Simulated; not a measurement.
Computed results, one entry a study.

## Pt(111) + 2 layers Au(111) / 5.0 Å vacuum / Pt(111) under bias

The cell holds 24 atoms: 22 Pt and 2 Au. Cell: a = 2.773 Å, b = 2.773 Å, c = 69.236 Å, α = 90.0°, β = 90.0°, γ = 120.0°. It derives from Pt and Au. Regions: left lead, 13 atoms (11 Pt and 2 Au); right lead, 11 atoms (11 Pt). Vacuum lies along c.

```
method                    : plane-wave DFT, PBE, PAW files; density and current solved under bias between two reservoirs (Landauer), atoms on ideal sites (and 2 further levels or steps)
program                   : unnamed code
settings of one run       : cutoff 420 eV, 8×8×1 k-mesh, Fermi-Dirac occupations, smearing width 0.1 eV, lead face Pt(111), overlayer Au(111), overlayer layers 2, gap 5 A, plane to plane
cost                      : 2 runs, 39 min in all on 4 threads of Arm Neoverse V1, shared host (the runs of this entry)
notes                     : The program’s warnings: xc potential rough in thin density. Spin-orbit coupling is left out, which matters for Au and Pt.
conductance at 0 V        : 5.0e13 S/m²
current density at -1 V   : -5.57e13 A/m²
current density at -0.5 V : -2.67e13 A/m²
current density at 0.5 V  : 2.28e13 A/m²
current density at 1 V    : 4.23e13 A/m²
voltage drop at 1 V       : 0.991 V
```

The junction passes 4.2e13 A/m² at 1 V and has a conductance of 5.0e13 S/m² at 0 V. With 0.043 G0 per surface cell the junction is in the tunnelling regime.

[Logs are printed without paths, hosts, clocks, repeated set-up lines and the standing remarks that a program may print on its own settings, such as how far it seeks lower states.]

[Hosts, paths, dates, database ids (printed as entryN), source tags and the programs' standing remarks are cut or masked in the printed files.]
